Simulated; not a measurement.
**Phonons of BaTiO3 (R3m) against volume**

Aim: how do the optical modes of BaTiO3 (R3m) move with volume?

Method: DFT LDA, scalar-relativistic, plane waves, PAW; PAW set soft_1.

**1. Set-up**

It takes space group R3m (No. 160, trigonal). Conventional cell: a = 5.655 Å, b = 5.655 Å, c = 6.955 Å, α = 90.00°, β = 90.00°, γ = 120.00°. O has 2 Ti at 1.87 to 2.14 Å and 4 Ba at 2.79 to 2.89 Å nearest. Nearest to Ti lie 6 O at 1.87 to 2.14 Å. Nearest to Ba lie 12 O at 2.79 to 2.89 Å. Farther neighbours and most contacts between anions are not listed.

**2. Relaxation**

Harmonic phonons are second derivatives at a point where the forces vanish, and they are wanted at zero stress, so atoms and cell are relaxed first.

input.yaml

```yaml
crystal:
  lattice:
    - [2.8273666084, 1.6323808724, 2.3183934932]
    - [-2.8273666084, 1.6323808724, 2.3183934932]
    - [0.0, -3.2647617449, 2.3183934932]
  atoms:
    - { symbol: O, position: [0.5086, 0.5086, 0.0175] }
    - { symbol: O, position: [0.0175, 0.5086, 0.5086] }
    - { symbol: O, position: [0.5086, 0.0175, 0.5086] }
    - { symbol: Ti, position: [0.4845, 0.4845, 0.4845] }
    - { symbol: Ba, position: [1.0, 0.0, 0.0] }
kpoints:
  mp_grid: { grid: [9, 9, 9] }
hamiltonian:
  xc: lda
  pseudopotentials: { kind: paw, paw: { folder: soft_1 }, xc_functional: pbe }
scf:
  occupations: { method: gaussian, width: 0.02 }
output:
  forces: true
  stress: true
  eigenvalues: true
relax:
  adjacent_minimum: "off"
  f_tol: 0.005
  max_steps: 80
  cell: { stress_tol: 0.05 }
```

Started as:

```sh
$ dft run input.yaml --threads 8 --pin off --max-ram 16384MiB --backend cpu --events-out ev --progress --plain --runs-dir out
```

Numbers of over 12 decimals in the logs are rounded to 6 here.

Log:

```text
Engine: dft, aarch64-unknown-linux-gnu
Pseudopotentials: kind: paw
Pseudopotential: O, paw, valence charge 6, recommended cutoff 420 eV (normal), soft_1/O.paw
Pseudopotential: Ti, paw, valence charge 12, recommended cutoff 420 eV (normal), soft_1/Ti.paw
Pseudopotential: Ba, paw, valence charge 10, recommended cutoff 420 eV (normal), soft_1/Ba.paw
Functional definition: SPW92
  exchange = slater_x
  correlation = pw_c
Crystal: 5 atoms, lattice volume = 64.201 Å³
Basis set: ecut = 420 eV, 1237 PW (Γ)
Bands: 25, of which v1, the nominal top of the filled ones, is band 20 counted from 1 (19 counted from 0)
Symmetry: 6 space group operations
Space group: R3m (ITA 160), of the structure as read, at distance tolerance 4.0e-5 Å
k-points: 85 of 729 (time reversal used)
Non-local potential: O, projectors of the file, l = 0: 2, l = 1: 2, l = 2: 1
Non-local potential: Ti, projectors of the file, l = 0: 3, l = 1: 2, l = 2: 3, l = 3: 1
Non-local potential: Ba, projectors of the file, l = 0: 3, l = 1: 2, l = 2: 2, l = 3: 2
PAW form: soft (Blöchl's): semilocal exchange-correlation on the pseudo side does not see the compensation charge
PAW frozen core: O, regenerated for the run's functional, and the local potential with it (the file was generated under x = pbe(κ = 0.804, μ = 0.219515), c = pbe(β = 0.066725))
PAW frozen core: Ti, regenerated for the run's functional, and the local potential with it (the file was generated under x = pbe(κ = 0.804, μ = 0.219515), c = pbe(β = 0.066725))
PAW frozen core: Ba, regenerated for the run's functional, and the local potential with it (the file was generated under x = pbe(κ = 0.804, μ = 0.219515), c = pbe(β = 0.066725))
PAW one-centre angular grid: O, 110 points (default); XC on 64 Gauss nodes
PAW one-centre angular grid: Ti, 590 points (default); XC on 64 Gauss nodes
PAW one-centre angular grid: Ba, 194 points (default); XC on 64 Gauss nodes
Initial density: superposition of atomic densities (chi_scale 0.1, normalization cell, long waves kept (reshape's long-wave potential 0.00 eV rms))
Initial wavefunctions: pseudopotential atomic-orbital guess
Functional: x = slater, c = lda
SCF iter   1: F=—  HF=-9905.100440 eV  |F-HF|=—  |Δ(HF+E_count)|=         —  Δρ=5.59e-2  dr2=1.95e0  ethr=3.10e-3  ⟨swp⟩=8.2  Hψ=11064  notcnv=0
preconditioner: auto → Resta (q_TF=auto, 2.521 Å⁻¹)  ε∞=5.9  [insulator: Δε(μ)=2.596 eV  Ē_g=11.517 eV  σ=0.020 eV  W_gap=1.00  n_scr=18 (ndim 8)  ℏωp=25.4 eV  f_vac=0.000  D(μ)=0.00/eV (n_scr^D=0)  ε∞_Penn≈5.9]
SCF iter   2: F=—  HF=-9904.716705 eV  |F-HF|=—  |Δ(HF+E_count)|=   3.84e-1  Δρ=2.48e-2  dr2=5.72e-1  ethr=3.10e-3  ⟨swp⟩=2.1  Hψ=3847  notcnv=0  defer=85
SCF iter   3: F=—  HF=-9904.605426 eV  |F-HF|=—  |Δ(HF+E_count)|=   1.11e-1  Δρ=7.83e-3  dr2=6.38e-2  ethr=1.43e-3  ⟨swp⟩=2.4  Hψ=3646  notcnv=0  defer=85
SCF iter   4: F=—  HF=-9904.586320 eV  |F-HF|=—  |Δ(HF+E_count)|=   1.91e-2  Δρ=1.67e-3  dr2=1.55e-3  ethr=1.59e-4  ⟨swp⟩=2.3  Hψ=3772  notcnv=0  defer=85
SCF iter   5: F=—  HF=-9904.586249 eV  |F-HF|=—  |Δ(HF+E_count)|=   7.12e-5  Δρ=2.68e-4  dr2=4.65e-5  ethr=3.87e-6  ⟨swp⟩=2.3  Hψ=3376  notcnv=0  defer=85
SCF iter   6: F=—  HF=-9904.586235 eV  |F-HF|=—  |Δ(HF+E_count)|=   1.30e-5  Δρ=4.46e-5  dr2=1.16e-6  ethr=1.16e-7  ⟨swp⟩=2.2  Hψ=3090  notcnv=0  defer=85
SCF iter   7: F=-9904.586235 eV  HF=-9904.586235 eV  |F-HF|=1.39e-8  |Δ(HF+E_count)|=   1.35e-7  Δρ=8.83e-6  dr2=3.91e-8  ethr=2.50e-10  ⟨swp⟩=11.6  Hψ=10955  notcnv=0
SCF 1 converged in 7 iterations: F = -9904.586235 eV  dr2 = 3.91e-8
  greatest PAW one-centre occupation: 0.998 electrons in one spin orbital (limit 2), on the Ti atom at site 3 (counted from 0), in its partial waves of l = 0
relax step   1: F+E_penalty+E_count = -9904.58623535 eV  Δ(F+E_penalty+E_count) = +0.000e0 eV  max|allowed force component| = 1.630e-1 eV/Å  Δτ_max = 0.0000 Å  P = -5.959 GPa  Ω = 64.201 Å³  (7 SCF iters, dr2 threshold 1.00e-7 eV, accepted)
Crystal: 5 atoms, lattice volume = 61.543 Å³
Basis set: ecut = 420 eV, 1213 PW (Γ)
Initial density: handed on by an earlier stage of this run
Initial wavefunctions: those handed on with the density
iter 1 solved again at ethr=8.46e-5 eV; its pass at ethr=3.10e-3 eV (dr2=3.39e-2 eV) is discarded
SCF iter   1: F=—  HF=-9904.642051 eV  |F-HF|=—  |Δ(HF+E_count)|=         —  Δρ=6.75e-3  dr2=3.43e-2  ethr=8.46e-5  ⟨swp⟩=1.2  Hψ=11278  notcnv=0
preconditioner: auto → Resta (q_TF=auto, 2.539 Å⁻¹)  ε∞=5.7  [insulator: Δε(μ)=2.532 eV  Ē_g=12.352 eV  σ=0.020 eV  W_gap=1.00  n_scr=18 (ndim 8)  ℏωp=26.8 eV  f_vac=0.000  D(μ)=0.00/eV (n_scr^D=0)  ε∞_Penn≈5.7]
SCF iter   2: F=—  HF=-9904.635390 eV  |F-HF|=—  |Δ(HF+E_count)|=   6.66e-3  Δρ=2.71e-3  dr2=8.14e-3  ethr=8.46e-5  ⟨swp⟩=3.0  Hψ=3592  notcnv=0
SCF iter   3: F=—  HF=-9904.633075 eV  |F-HF|=—  |Δ(HF+E_count)|=   2.32e-3  Δρ=7.17e-4  dr2=4.87e-4  ethr=2.04e-5  ⟨swp⟩=2.0  Hψ=3566  notcnv=0
SCF iter   4: F=—  HF=-9904.632944 eV  |F-HF|=—  |Δ(HF+E_count)|=   1.31e-4  Δρ=1.68e-4  dr2=1.25e-5  ethr=1.22e-6  ⟨swp⟩=2.0  Hψ=3113  notcnv=0
iter 5 did not close the SCF: its close was put off for the readings that it lacked (scf_convergence_deferred on its scf_iter line)
SCF iter   5: F=-9904.632944 eV  HF=-9904.632944 eV  |F-HF|=2.37e-8  |Δ(HF+E_count)|=   1.46e-7  Δρ=1.88e-5  dr2=1.49e-7  ethr=3.12e-8  ⟨swp⟩=2.7  Hψ=3535  notcnv=0
SCF iter   6: F=-9904.632944 eV  HF=-9904.632944 eV  |F-HF|=1.89e-9  |Δ(HF+E_count)|=   4.56e-8  Δρ=3.34e-6  dr2=3.99e-9  ethr=3.71e-10  ⟨swp⟩=2.4  Hψ=7270  notcnv=0
SCF 2 converged in 6 iterations: F = -9904.632944 eV  dr2 = 3.99e-9
relax step   2: F+E_penalty+E_count = -9904.63294383 eV  Δ(F+E_penalty+E_count) = -4.671e-2 eV  max|allowed force component| = 3.268e-1 eV/Å  Δτ_max = 0.0594 Å  P = +1.320 GPa  Ω = 61.543 Å³  energy of the carried Pulay correction = +9.014e-3 eV  (6 SCF iters, dr2 threshold 5.00e-7 eV, accepted)
Crystal: 5 atoms, lattice volume = 61.754 Å³
iter 1 solved again at ethr=3.73e-5 eV; its pass at ethr=3.10e-3 eV (dr2=1.49e-2 eV) is discarded
SCF iter   1: F=—  HF=-9904.644930 eV  |F-HF|=—  |Δ(HF+E_count)|=         —  Δρ=3.30e-3  dr2=1.48e-2  ethr=3.73e-5  ⟨swp⟩=1.7  Hψ=9968  notcnv=0
preconditioner: auto → Resta (q_TF=auto, 2.538 Å⁻¹)  ε∞=5.8  [insulator: Δε(μ)=2.431 eV  Ē_g=12.264 eV  σ=0.020 eV  W_gap=1.00  n_scr=18 (ndim 8)  ℏωp=26.7 eV  f_vac=0.000  D(μ)=0.00/eV (n_scr^D=0)  ε∞_Penn≈5.8]
SCF iter   2: F=—  HF=-9904.641113 eV  |F-HF|=—  |Δ(HF+E_count)|=   3.82e-3  Δρ=1.81e-3  dr2=4.81e-3  ethr=3.71e-5  ⟨swp⟩=2.1  Hψ=3355  notcnv=0
[...]
[... from here on, the SCF cycles and remarks between the steps are left out ...]
relax step   4: F+E_penalty+E_count = -9904.64112430 eV  Δ(F+E_penalty+E_count) = -1.850e-3 eV  max|allowed force component| = 1.272e-2 eV/Å  Δτ_max = 0.1307 Å  P = +0.362 GPa  Ω = 60.893 Å³  energy of the carried Pulay correction = +1.128e-2 eV  (6 SCF iters, dr2 threshold 5.00e-7 eV, rejected (line search))
relax step   5: F+E_penalty+E_count = -9904.64671563 eV  Δ(F+E_penalty+E_count) = -7.441e-3 eV  max|allowed force component| = 6.270e-2 eV/Å  Δτ_max = 0.0653 Å  P = +0.093 GPa  Ω = 61.212 Å³  energy of the carried Pulay correction = +1.016e-2 eV  (8 SCF iters, accepted)
relax step   6: F+E_penalty+E_count = -9904.64781175 eV  Δ(F+E_penalty+E_count) = -1.096e-3 eV  max|allowed force component| = 3.644e-2 eV/Å  Δτ_max = 0.0250 Å  P = +0.111 GPa  Ω = 61.488 Å³  energy of the carried Pulay correction = +9.202e-3 eV  (6 SCF iters, dr2 threshold 2.57e-7 eV, accepted)
relax step   7: F+E_penalty+E_count = -9904.64812753 eV  Δ(F+E_penalty+E_count) = -3.158e-4 eV  max|allowed force component| = 5.076e-3 eV/Å  Δτ_max = 0.0018 Å  P = +0.015 GPa  Ω = 61.489 Å³  energy of the carried Pulay correction = +9.200e-3 eV  (6 SCF iters, dr2 threshold 2.70e-7 eV, accepted)
relax step   8: F+E_penalty+E_count = -9904.64813680 eV  Δ(F+E_penalty+E_count) = -9.276e-6 eV  max|allowed force component| = 2.994e-3 eV/Å  Δτ_max = 0.0006 Å  P = -0.008 GPa  Ω = 61.488 Å³  energy of the carried Pulay correction = +9.203e-3 eV  (6 SCF iters, dr2 threshold 1.56e-8 eV, accepted)
relax step   9: F+E_penalty+E_count = -9904.64056526 eV  Δ(F+E_penalty+E_count) = +7.572e-3 eV  max|allowed force component| = 2.504e-3 eV/Å  Δτ_max = 0.0000 Å  P = -0.193 GPa  Ω = 61.488 Å³  stress off target by 2.17e-1 GPa  SCF on the basis re-selected at this cell (its energy is not comparable with the rows above)  (6 SCF iters)
relax step  10: F+E_penalty+E_count = -9904.64102959 eV  Δ(F+E_penalty+E_count) = -4.643e-4 eV  max|allowed force component| = 7.541e-3 eV/Å  Δτ_max = 0.0013 Å  P = +0.167 GPa  Ω = 61.361 Å³  energy of the carried Pulay correction = +4.455e-4 eV  (6 SCF iters, dr2 threshold 1.18e-7 eV, accepted)
relax step  11: F+E_penalty+E_count = -9904.64088390 eV  Δ(F+E_penalty+E_count) = +1.457e-4 eV  max|allowed force component| = 1.218e-4 eV/Å  Δτ_max = 0.0003 Å  P = +0.001 GPa  Ω = 61.410 Å³  energy of the carried Pulay correction = +2.722e-4 eV  (6 SCF iters, dr2 threshold 6.97e-8 eV, accepted)
iter 1 solved again at ethr=2.10e-8 eV; its pass at ethr=3.10e-3 eV (dr2=8.41e-6 eV) is discarded
SCF iter   1: F=—  HF=-9904.640631 eV  |F-HF|=—  |Δ(HF+E_count)|=         —  Δρ=1.01e-5  dr2=9.18e-9  ethr=2.10e-8  ⟨swp⟩=3.7  Hψ=15880  notcnv=0
SCF iter   2: F=—  HF=-9904.640630 eV  |F-HF|=—  |Δ(HF+E_count)|=   8.20e-7  Δρ=4.78e-6  dr2=1.95e-9  ethr=2.30e-11  ⟨swp⟩=2.6  Hψ=3964  notcnv=0
SCF iter   3: F=—  HF=-9904.640630 eV  |F-HF|=—  |Δ(HF+E_count)|=  4.87e-10  Δρ=1.18e-6  dr2=1.09e-10  ethr=4.87e-12  ⟨swp⟩=2.0  Hψ=2785  notcnv=0
iter 4 did not close the SCF: its close was put off for the readings that it lacked (scf_convergence_deferred on its scf_iter line)
SCF iter   4: F=-9904.640630 eV  HF=-9904.640630 eV  |F-HF|=3.64e-12  |Δ(HF+E_count)|=  2.73e-11  Δρ=5.37e-8  dr2=1.19e-12  ethr=1.00e-12  ⟨swp⟩=1.0  Hψ=2125  notcnv=0
iter 5 did not close the SCF: its close was put off for the readings that it lacked (scf_convergence_deferred on its scf_iter line)
SCF iter   5: F=-9904.640630 eV  HF=-9904.640630 eV  |F-HF|=1.82e-12  |Δ(HF+E_count)|=    0.00e0  Δρ=1.51e-8  dr2=1.69e-13  ethr=1.00e-12  ⟨swp⟩=1.0  Hψ=2125  notcnv=0
iter 6 did not close the SCF: its close was put off for the readings that it lacked (scf_convergence_deferred on its scf_iter line)
SCF iter   6: F=-9904.640630 eV  HF=-9904.640630 eV  |F-HF|=0.00e0  |Δ(HF+E_count)|=  3.64e-12  Δρ=2.37e-9  dr2=3.92e-15  ethr=1.00e-12  ⟨swp⟩=1.0  Hψ=2125  notcnv=0
iter 7 did not close the SCF: its close was put off for the readings that it lacked (scf_convergence_deferred on its scf_iter line)
SCF iter   7: F=-9904.640630 eV  HF=-9904.640630 eV  |F-HF|=5.46e-12  |Δ(HF+E_count)|=    0.00e0  Δρ=2.27e-10  dr2=2.16e-17  ethr=1.00e-12  ⟨swp⟩=1.0  Hψ=2125  notcnv=0
SCF iter   8: F=-9904.640630 eV  HF=-9904.640630 eV  |F-HF|=1.82e-12  |Δ(HF+E_count)|=  1.82e-12  Δρ=4.44e-11  dr2=9.41e-19  ethr=1.00e-12  ⟨swp⟩=1.1  Hψ=4596  notcnv=0
SCF 12 converged in 8 iterations: F = -9904.640630 eV  dr2 = 9.41e-19
relax step  12: F+E_penalty+E_count = -9904.64063023 eV  Δ(F+E_penalty+E_count) = +2.537e-4 eV  max|allowed force component| = 1.092e-4 eV/Å  Δτ_max = 0.0000 Å  P = -0.003 GPa  Ω = 61.410 Å³  stress off target by 4.95e-3 GPa  SCF on the basis re-selected at this cell (its energy is not comparable with the rows above)  (8 SCF iters)
basis re-selected at this cell: Δ(F+E_penalty+E_count) = +2.537e-4 eV, ΔP = -0.004 GPa vs the last step (what re-selecting the basis moved, of the pressure what is left beyond the Pulay correction that the steps carried, after the strain that the cell walked since its last selection, with what the two solves' SCF thresholds leave and, on support functions, any second-order correction that the steps lacked; it is no m [...]
SCF converged after 8 iterations
Free energy (F): -9904.640630 eV
Harris-Foulkes:  -9904.640630 eV  (|F-HF|=1.82e-12)
Internal energy: -9904.640630 eV  (E = F + TS)
E sigma→0 (E₀):  -9904.640630 eV
Fermi energy:    11.536456 eV
--- Per-component energies (eV) ---
  E_band       = -125.322574
  E_kinetic    = 946.883099
  E_local      = -2135.679530  (includes V_loc(G=0)·N_el)
  E_nonlocal   = 321.403164
  E_hartree    = 820.803916
  E_xc         = -527.423098
  E_vxc        = -551.062902  (∫ρ·V_xc dr)
  E_paw        = -6474.064613  (= ΣΔE_a)
  E_vpaw       = -348.476465  (= ΣTr[D̂ρ^β])
  E_aug_tail   = 0.002229  (compensation charges beyond the density's cutoff)
  E_ewald      = -2857.465031
  E_core_change = 0.899235  (= ΣΔE_core)
  E_smearing   = -0.000000  (= −TS)
  E_closure    = 0.000000  (closes the sum)
  Σ components = -9904.640630   (vs F -9904.640630, Δ=0.00e0)
--- Forces (eV/Å), atoms counted from 1 ---
  atom   1  O      0.00000000    -0.00004693     0.00001892
  atom   2  O      0.00004064     0.00002346     0.00001892
  atom   3  O     -0.00004064     0.00002346     0.00001892
  atom   4  Ti     0.00000000     0.00000000    -0.00012016
  atom   5  Ba     0.00000000    -0.00000000     0.00000862
  max |Σ_I F_I| component: 5.48e-5 eV/Å
--- Stress (GPa, compression-positive) ---
       -0.001556      -0.000000       0.000000
       -0.000000      -0.001556       0.000000
        0.000000       0.000000      -0.004953
  P = ⅓ Tr σ = -0.0027 GPa (-0.027 kbar)
--- Band table (eV; the first three rows and the last of 85) ---
  k-point 0: bands = [... 16 lower, 9.2943, 10.1934, 10.2946, 10.2946, 12.6310, 12.6310, 12.7451, 15.0849, ... 1 higher]
  k-point 1: bands = [... 16 lower, 9.2030, 9.9316, 10.2161, 10.2328, 12.6664, 12.8726, 12.8942, 15.0875, ... 1 higher]
  k-point 2: bands = [... 16 lower, 8.9671, 9.4219, 10.0110, 10.0423, 12.7129, 13.3757, 13.4235, 15.0885, ... 1 higher]
  k-point 84: bands = [... 16 lower, 8.2010, 10.3866, 10.3868, 10.4347, 14.9583, 15.0392, 15.0410, 17.4984, ... 1 higher]
--- Relaxed structure (10 steps of the walk, 9 accepted, 2 SCFs on fresh bases) ---
  F+E_penalty+E_count = -9904.64063023 eV   max|allowed force component| = 1.092e-4 eV/Å   (the final SCF, on the basis selected at the relaxed cell)
  cell:  # Å, volume = 61.4102 Å³
    - [2.788125, 1.609725, 2.280477]
    - [-2.788125, 1.609725, 2.280477]
    - [-9.17103669587988e-19, -3.219449, 2.280477]
  atoms:
    - { symbol: O, position: [0.508474, 0.508474, 0.012603] }
    - { symbol: O, position: [0.012603, 0.508474, 0.508474] }
    - { symbol: O, position: [0.508474, 0.012603, 0.508474] }
    - { symbol: Ti, position: [0.490530, 0.490530, 0.490530] }
    - { symbol: Ba, position: [0.999120, -0.000879935, -0.000879935] }
```

The job ended after 47 s (8 threads of Arm Neoverse N1, shared host; peak memory 0.59 GiB; 5.9 min of CPU time).

Relaxation path:

| step | energy less that of the first step (eV) | largest force component (eV/Å) | pressure (GPa) | volume (Å³) |
| --- | --- | --- | --- | --- |
| 1 | 0.0000 | 0.1630 | -5.96 | 64.20 |
| 2 | -0.0467 | 0.3268 | 1.32 | 61.54 |
| 3 | -0.0530 | 0.3593 | 0.33 | 61.75 |
| 4 | -0.0549 | 0.0127 | 0.36 | 60.89 |
| 5 | -0.0605 | 0.0627 | 0.09 | 61.21 |
| 6 | -0.0616 | 0.0364 | 0.11 | 61.49 |
| 7 | -0.0619 | 0.0051 | 0.02 | 61.49 |
| 8 | -0.0619 | 0.0030 | -0.01 | 61.49 |
| 9* | -0.0543 | 0.0025 | -0.19 | 61.49 |
| 10 | -0.0548 | 0.0075 | 0.17 | 61.36 |
| 11 | -0.0546 | 0.0001 | 0.00 | 61.41 |
| 12* | -0.0544 | 0.0001 | 0.00 | 61.41 |

Relaxation steps marked * repeat the geometry before them on a plane-wave basis chosen anew for their cell, so energy and pressure can jump there. Relaxation step 4 was tried and not accepted.

The run keeps the 6 symmetry operations that it works with, so distortions that break them were not tested.

| conventional cell, symmetrised | before | after | change |
| --- | --- | --- | --- |
| a (Å) | 5.655 | 5.576 | -1.4 % |
| b (Å) | 5.655 | 5.576 | -1.4 % |
| c (Å) | 6.955 | 6.841 | -1.6 % |
| volume (Å³/atom) | 12.84 | 12.28 | -4.3 % |

The atoms that moved most (Å, as changes of fractional coordinates times the final cell):

| atom | dx | dy | dz | length |
| --- | --- | --- | --- | --- |
| Ti4 | 0.000 | 0.000 | 0.041 | 0.041 |
| O2 | -0.013 | -0.008 | -0.012 | 0.019 |
| O3 | 0.013 | -0.008 | -0.012 | 0.019 |
| O1 | 0.000 | 0.015 | -0.012 | 0.019 |
| Ba5 | 0.000 | 0.000 | -0.006 | 0.006 |

The relaxed structure:

```cif
data_structure
_symmetry_space_group_name_H-M 'P 1'
_symmetry_Int_Tables_number 1
_cell_length_a 3.9453
_cell_length_b 3.9453
_cell_length_c 3.9453
_cell_angle_alpha 89.933
_cell_angle_beta 89.933
_cell_angle_gamma 89.933
_cell_volume 61.41
loop_
_atom_site_label
_atom_site_type_symbol
_atom_site_fract_x
_atom_site_fract_y
_atom_site_fract_z
_atom_site_occupancy
O1 O 0.50847 0.50847 0.01260 1
O2 O 0.01260 0.50847 0.50847 1
O3 O 0.50847 0.01260 0.50847 1
Ti4 Ti 0.49053 0.49053 0.49053 1
Ba5 Ba 0.99912 0.99912 0.99912 1
```

Numbers from this step:

```
pressure          : -0.002688 GPa
gap on the k-mesh : 2.189 eV
volume per atom   : 12.28 Å³
```

In this step the volume went from 12.84 to 12.28 Å³/atom.

**3. Tight relaxation**

Phonons need small forces and stress, so the relaxation is finished with tight tolerances on 9×9×9 k points.

input.yaml, the sections that differ from step 2:

```yaml
crystal:
  lattice:
    - [2.7881246926, 1.6097245418, 2.2804769423]
    - [-2.7881246926, 1.6097245418, 2.2804769423]
    - [0.0, -3.2194490836, 2.2804769423]
  atoms:
    - { symbol: O, position: [0.5084737327, 0.5084737327, 0.0126026264] }
    - { symbol: O, position: [0.0126026264, 0.5084737327, 0.5084737327] }
    - { symbol: O, position: [0.5084737327, 0.0126026264, 0.5084737327] }
    - { symbol: Ti, position: [0.4905298436, 0.4905298436, 0.4905298436] }
    - { symbol: Ba, position: [0.9991200645, -0.0008799355, -0.0008799355] }
scf:
  occupations: { method: fixed }
relax:
  adjacent_minimum: "off"
  f_tol: 0.001
  max_steps: 60
  cell: { stress_tol: 0.01 }
# kpoints, hamiltonian, output: as in step 2
```

Log:

```text
[...]
Crystal: 5 atoms, lattice volume = 61.410 Å³
Basis set: ecut = 420 eV, 1213 PW (Γ)
Bands: 25, of which v1, the nominal top of the filled ones, is band 20 counted from 1 (19 counted from 0)
Symmetry: 6 space group operations
[...]
k-points: 85 of 729 (time reversal used)
[...]
cell:  # Å, volume = 61.4102 Å³
    - [2.788125, 1.609725, 2.2804769423]
    - [-2.788125, 1.609725, 2.2804769423]
    - [0.0, -3.219449, 2.2804769423]
  atoms:
    - { symbol: O, position: [0.5084737327, 0.5084737327, 0.012603] }
    - { symbol: O, position: [0.012603, 0.5084737327, 0.5084737327] }
    - { symbol: O, position: [0.5084737327, 0.012603, 0.5084737327] }
    - { symbol: Ti, position: [0.490530, 0.490530, 0.490530] }
    - { symbol: Ba, position: [0.999120, -0.000879935, -0.000879935] }
[key lines of the parts left out:]
SCF converged after 6 iterations
Free energy (F): -9904.640630 eV
Fermi energy:    10.441936 eV
P = ⅓ Tr σ = -0.0027 GPa (-0.027 kbar)
```

Wall time 8.8 s (8 threads); peak memory 0.56 GiB.

Little changed from the start: no atom moved by 0.005 Å and no cell edge by 0.1 %.

This step gave:

| Property | Result |
| --- | --- |
| pressure | -0.002689 GPa |

The largest force component left is 0.12 meV/Å and the pressure is -0.003 GPa, within the tolerances set. The cell now holds 12.28 Å³/atom.

(Continued in part 2 of 3.)

[Logs are printed without paths, hosts, clocks, repeated set-up lines and the standing remarks that a program may print on its own settings, such as how far it seeks lower states.]

[Hosts, paths, dates, database ids (printed as entryN), source tags and the programs' standing remarks are cut or masked in the printed files.]
